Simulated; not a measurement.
# Dielectric response of In2O3 (0001) films, part 3 of 3

Wanted: ε of corundum In2O3 (0001) by finite fields on slabs, and the band edges against the vacuum where run.

Plane-wave DFT, PBE, built-in PAW (the session's first sound run).

So far, gap on the k-mesh (eV): step 2 (relaxation, 15 atoms, units 3) 1.45; step 10 (atoms held, 20 atoms, units 4, field 0.1 V/Å) 1.25; step 11 (atoms held, 20 atoms, units 4, field -0.1 V/Å) 1.25; step 13 (relaxing the slab, 30 atoms, units 6) 1.15; step 17 (relaxing in the field, 30 atoms, units 6, field 0.05 V/Å) 1.15.

## Step 18: Relaxing in the field, 30 atoms, units 6, field -0.05 V/Å

The input, input.yaml:

```yaml
crystal:
  lattice:
    - [5.4900000019, 0.0, 0.0]
    - [-2.7450000009, 4.7544794684, 0.0]
    - [0.0, 0.0, 31.8231933333]
  atoms:
    - { symbol: In, position: [0.6666666667, 0.3333333333, 0.2974087497] }
    - { symbol: O, position: [0.2929482999, -0.0187385899, 0.302379637] }
    - { symbol: O, position: [0.0187385899, 0.3116868897, 0.302379637] }
    - { symbol: O, position: [0.6883131103, 0.7070517001, 0.302379637] }
    - { symbol: In, position: [0.3333333333, 0.6666666667, 0.3339352712] }
    - { symbol: In, position: [0.0, 0.0, 0.3477408499] }
    - { symbol: O, position: [0.0292958344, 0.6673117934, 0.3815870015] }
    - { symbol: O, position: [0.3326882066, 0.361984041, 0.3815870015] }
[... 18 atom lines left out ...]
    - { symbol: O, position: [0.3737183668, 0.3520719209, 0.6976203627] }
    - { symbol: O, position: [0.6479280791, 0.0216464459, 0.6976203627] }
    - { symbol: O, position: [0.9783535541, 0.6262816332, 0.6976203627] }
    - { symbol: In, position: [0.0, 0.0, 0.7025912519] }
kpoints:
  mp_grid: { grid: [6, 6, 1] }
hamiltonian:
  xc: pbe
scf:
  occupations: { method: fermi_dirac, width: 0.03 }
  convergence: { dr2_threshold: 1.0e-10 }
efield:
  axis: 3
  dipole_correction: true
  ramp_position: 0.97
  ramp_width: 0.06
  amplitude: -0.05
relax:
  f_tol: 0.0006
  max_steps: 70
output:
  write_potential: true
  write_density: true
  volumetric_format: npy
```

Run with:

```bash
> dft run input.yaml --threads 4 --pin off --max-ram 8192MiB --backend cpu --events-out ev --progress --plain --runs-dir out
```

Elapsed: 4.4 min, on 4 threads of Intel Xeon at 2.70GHz, shared host; peak memory 2.9 GiB.

The steps of the relaxation:

```
step  energy less that of the first step (eV)  largest force component (eV/Å)
   1                                   0.0000                          0.0339
   2                                  -0.0005                          0.0066
   3                                  -0.0005                          0.0045
   4                                  -0.0006                          0.0019
   5                                  -0.0006                          0.0007
   6                                  -0.0006                          0.0027
   7                                  -0.0006                          0.0004
```

Relaxation step 6 was tried and not accepted.

Forces are held to the 3 operations that the run works with; a distortion that breaks them can't arise in this run.

The relaxed structure:

```xyz
30
Lattice="5.4900 0.0000 0.0000 -2.7450 4.7545 0.0000 0.0000 0.0000 31.8232" Properties=species:S:1:pos:R:3
In    2.7450    1.5848    9.4553
O     1.6602   -0.0885    9.6240
O    -0.7535    1.4820    9.6240
O     1.8383    3.3609    9.6240
In    0.0000    3.1697   10.6272
In    0.0000    0.0000   11.0662
O    -1.6705    3.1738   12.1450
O     0.8316    1.7208   12.1450
O     0.8389    4.6143   12.1450
In    2.7450    1.5848   13.1087
In    0.0000    3.1697   13.7293
O     4.3764    1.5996   14.6715
O     1.9165    2.9903   14.6715
O     1.9421    0.1646   14.6715
In    0.0000    0.0000   15.5478
In    2.7450    1.5848   16.2729
O     3.8581   -0.0144   17.1534
O    -1.9166    3.3485   17.1534
O     0.8034    1.4205   17.1534
In    0.0000    3.1697   18.0937
In    0.0000    0.0000   18.7111
O     1.6713    3.1677   19.6817
O    -0.8340    4.6180   19.6817
O    -0.8373    1.7232   19.6817
In    2.7450    1.5848   20.7570
In    0.0000    3.1697   21.1968
O     1.0857    1.6745   22.2018
O     3.4970    0.1030   22.2018
O     3.6523    2.9770   22.2018
In    0.0000    0.0000   22.3497
```

The relaxation took 7 steps and lowered the energy by 5.5e-4 eV; the largest force on the free atoms ends at 4.5e-4 eV/Å.

The dipole is -0.110 e·Å, and the gap on the mesh 1.148 eV.

## Step 19: Response with the atoms relaxed, 30 atoms, units 6

This step: plane-wave DFT, PBE, built-in PAW; response to a field along the normal, atoms relaxed.

This step gave:

```yaml
equivalent_conductor_thickness_p_eps_0ae: 15.27 Å
inner_field_over_outer_field: 0.04246
local_eps_in_the_middle: 23.55
```

Local field over the applied field, running mean. From the potentials at -0.05 and 0.05 V/Å; running mean over 2.418 Å, taken twice. Table of local field over applied field by z:

z (Å), local field over applied field and a bar from the least value:
```
        5       1.00 ##############################
        6       1.00 ##############################
        7       0.95 #############################
        8       0.52 ##################
        9      -0.07 ####
       10      -0.17 #
       11       0.11 ########
       12       0.24 ###########
       13       0.04 ######
       14       0.06 #######
       15       0.04 ######
       16       0.04 ######
       17       0.04 ######
       18       0.05 #######
       19       0.07 #######
       20       0.23 ###########
       21       0.07 #######
       22      -0.21 
       23       0.03 ######
       24       0.62 ####################
       25       0.99 ##############################
       26       1.00 ##############################
       27       1.00 ##############################
```

The induced dipole is that of a conductor 15.27 Å thick.

## Step 20: Electronic ε from the series

This step: plane-wave DFT, PBE, built-in PAW; permittivity from the thickness series, atoms held.

Each added layer adds t(1 − 1/ε) to the dipole term, so the slope against thickness gives ε without a choice of where the film ends.

Numbers from this step:

| Property | Result |
| --- | --- |
| slope | 0.7984 |
| intercept of the fit | 1.909 Å |
| ε of the interior | 4.960 |

Table of equivalent conductor thickness by distance between the outer atoms:

```
distance between the outer atoms (Å)  equivalent conductor thickness (Å)
                                5.23                                6.09
                                7.85                                8.17
                               12.89                                12.2
```

By hand, from the thinnest and the thickest film: slope = (12.204 − 6.087) / (12.894 − 5.232) = 0.798, so ε = 1/(1 − 0.798) = 4.96.

## Step 21: Static ε from the series

This step: plane-wave DFT, PBE, built-in PAW; permittivity from the thickness series, atoms relaxed.

The same fit for the relaxed films. The nearer its slope lies to 1, the more ε hangs on small errors.

Numbers from this step:

- slope: 0.8611
- intercept of the fit: 4.169 Å
- ε of the interior: 7.201

The equivalent conductor thickness by distance between the outer atoms:

```
distance between the outer atoms (Å)  equivalent conductor thickness (Å)
                                5.23                                8.67
                               12.89                                15.3
```

By hand, from the thinnest and the thickest film: slope = (15.272 − 8.674) / (12.894 − 5.232) = 0.861, so ε = 1/(1 − 0.861) = 7.20. One nm of such a film has the capacitance of 3.9/7.20 = 0.54 nm of SiO₂ (its equivalent oxide thickness).

## Step 22: Varying the input: magnetization = {"spin_polarized": true}

This step: plane-wave DFT, PBE, built-in PAW, but for the change named below.

System of this step: In2O3 (0001), 3 units. The cell holds 15 atoms: 6 In and 9 O. Its edges and angles: a = 5.490 Å, b = 5.490 Å, c = 24.568 Å, α = 90.0°, β = 90.0°, γ = 120.0°. It derives from In2O3 (corundum In2O3). Vacuum lies along c.

A run with a changed input: it repeats the earlier run at 0.1 V/Å, 3 units with magnetization to spin_polarized: true.

The input, input.yaml:

```yaml
crystal:
  lattice:
    - [5.4900000019, 0.0, 0.0]
    - [-2.7450000009, 4.7544794684, 0.0]
    - [0.0, 0.0, 24.5681933333]
  atoms:
    - { symbol: In, position: [0.6666666667, 0.3333333333, 0.3935293608], spin: 0.2 }
    - { symbol: O, position: [0.2936240142, -0.0211973914, 0.3969096805], spin: 0.2 }
    - { symbol: O, position: [0.0211973914, 0.3148214055, 0.3969096805], spin: 0.2 }
    - { symbol: O, position: [0.6851785945, 0.7063759858, 0.3969096805], spin: 0.2 }
    - { symbol: In, position: [0.3333333333, 0.6666666667, 0.4385788526], spin: 0.2 }
    - { symbol: In, position: [0.0, 0.0, 0.4540208927], spin: 0.2 }
    - { symbol: O, position: [0.0204909973, 0.6666667838, 0.5000000367], spin: 0.2 }
    - { symbol: O, position: [0.3333332162, 0.3538242135, 0.5000000367], spin: 0.2 }
    - { symbol: O, position: [0.6461757865, 0.9795090027, 0.5000000367], spin: 0.2 }
    - { symbol: In, position: [0.6666666667, 0.3333333333, 0.5459790601], spin: 0.2 }
    - { symbol: In, position: [0.3333333333, 0.6666666667, 0.5614211309], spin: 0.2 }
    - { symbol: O, position: [0.9814880451, 0.3545307579, 0.6030903459], spin: 0.2 }
    - { symbol: O, position: [0.6454692421, 0.6269572872, 0.6030903459], spin: 0.2 }
    - { symbol: O, position: [0.3730427128, 0.0185119549, 0.6030903459], spin: 0.2 }
    - { symbol: In, position: [0.0, 0.0, 0.6064705135], spin: 0.2 }
kpoints:
  mp_grid: { grid: [6, 6, 1] }
hamiltonian:
  xc: pbe
scf:
  occupations: { method: fermi_dirac, width: 0.03 }
  convergence: { dr2_threshold: 1.0e-10 }
efield:
  axis: 3
  dipole_correction: true
  ramp_position: 0.937
  ramp_width: 0.126
  amplitude: 0.1
output:
  write_potential: true
  write_density: true
  volumetric_format: npy
magnetization:
  spin_polarized: true
```

It took 48 s on 4 threads; peak memory 1.9 GiB.

Numbers from this step:

```yaml
gap_on_the_k_mesh: 1.442 eV
dipole_along_the_normal: 0.08780 e·Å
```

```
                     quantity  this run  earlier run  difference
dipole along the normal (e·Å)   0.08780      0.08780      9.2e-8
       gap on the k-mesh (eV)     1.442        1.442     -8.6e-8
```

Nothing in the table moves by 0.01 in its unit (for the dipole 0.5 % and 5e-5 e·Å). The run took 16 SCF cycles against 15.

## Step 23: The same run with other settings: accuracy = "medium"

This step: plane-wave DFT, PBE, built-in PAW.

Another changed input: it repeats the earlier run at 0.1 V/Å, 3 units with accuracy to medium.

input.yaml, the sections that differ from step 22:

```yaml
crystal:
  lattice:
    - [5.4900000019, 0.0, 0.0]
    - [-2.7450000009, 4.7544794684, 0.0]
    - [0.0, 0.0, 24.5681933333]
  atoms:
    - { symbol: In, position: [0.6666666667, 0.3333333333, 0.3935293608] }
    - { symbol: O, position: [0.2936240142, -0.0211973914, 0.3969096805] }
    - { symbol: O, position: [0.0211973914, 0.3148214055, 0.3969096805] }
    - { symbol: O, position: [0.6851785945, 0.7063759858, 0.3969096805] }
    - { symbol: In, position: [0.3333333333, 0.6666666667, 0.4385788526] }
    - { symbol: In, position: [0.0, 0.0, 0.4540208927] }
    - { symbol: O, position: [0.0204909973, 0.6666667838, 0.5000000367] }
    - { symbol: O, position: [0.3333332162, 0.3538242135, 0.5000000367] }
    - { symbol: O, position: [0.6461757865, 0.9795090027, 0.5000000367] }
    - { symbol: In, position: [0.6666666667, 0.3333333333, 0.5459790601] }
    - { symbol: In, position: [0.3333333333, 0.6666666667, 0.5614211309] }
    - { symbol: O, position: [0.9814880451, 0.3545307579, 0.6030903459] }
    - { symbol: O, position: [0.6454692421, 0.6269572872, 0.6030903459] }
    - { symbol: O, position: [0.3730427128, 0.0185119549, 0.6030903459] }
    - { symbol: In, position: [0.0, 0.0, 0.6064705135] }
accuracy: medium
# kpoints, hamiltonian, scf, efield, output: as in step 22
# magnetization: removed
```

The job ended after 27 s (4 threads; peak memory 1.4 GiB; 91 s of CPU time).

```
                     quantity  this run  earlier run  difference
dipole along the normal (e·Å)   0.08780      0.08780           0
       gap on the k-mesh (eV)     1.442        1.442           0
```

Nothing in the table moves by 0.01 in its unit (for the dipole 0.5 % and 5e-5 e·Å).

## Step 24: Results

```yaml
electronic_eps_from_the_thickness_series: 4.96
static_eps_from_the_thickness_series: 7.20
local_electronic_eps_middle_of_6_units: 5.01
```

**Reading.** The films give an electronic ε of 4.96 and a static ε of 7.20. The slope of the series and the field inside the thickest film give 4.96 and 5.01, in agreement. Ions raise ε from 4.96 to 7.20. The static value rests on two thicknesses alone. The field inside the thickest relaxed film gives 23.5 instead, so the static ε is not settled: the relaxed surfaces still change with thickness. The in-plane lattice constants are held at typed bulk values. Semilocal functionals tend to overestimate the electronic ε a little.

[Logs are printed without paths, hosts, clocks, repeated set-up lines and the standing remarks that a program may print on its own settings, such as how far it seeks lower states.]

[Hosts, paths, dates, database ids (printed as entryN), source tags and the programs' standing remarks are cut or masked in the printed files.]

[Maps of the electrostatic potential energy from the program leave out the sawtooth potential of an applied field or a dipole correction, so their vacuum need not be flat; planar profiles and work functions include it.]
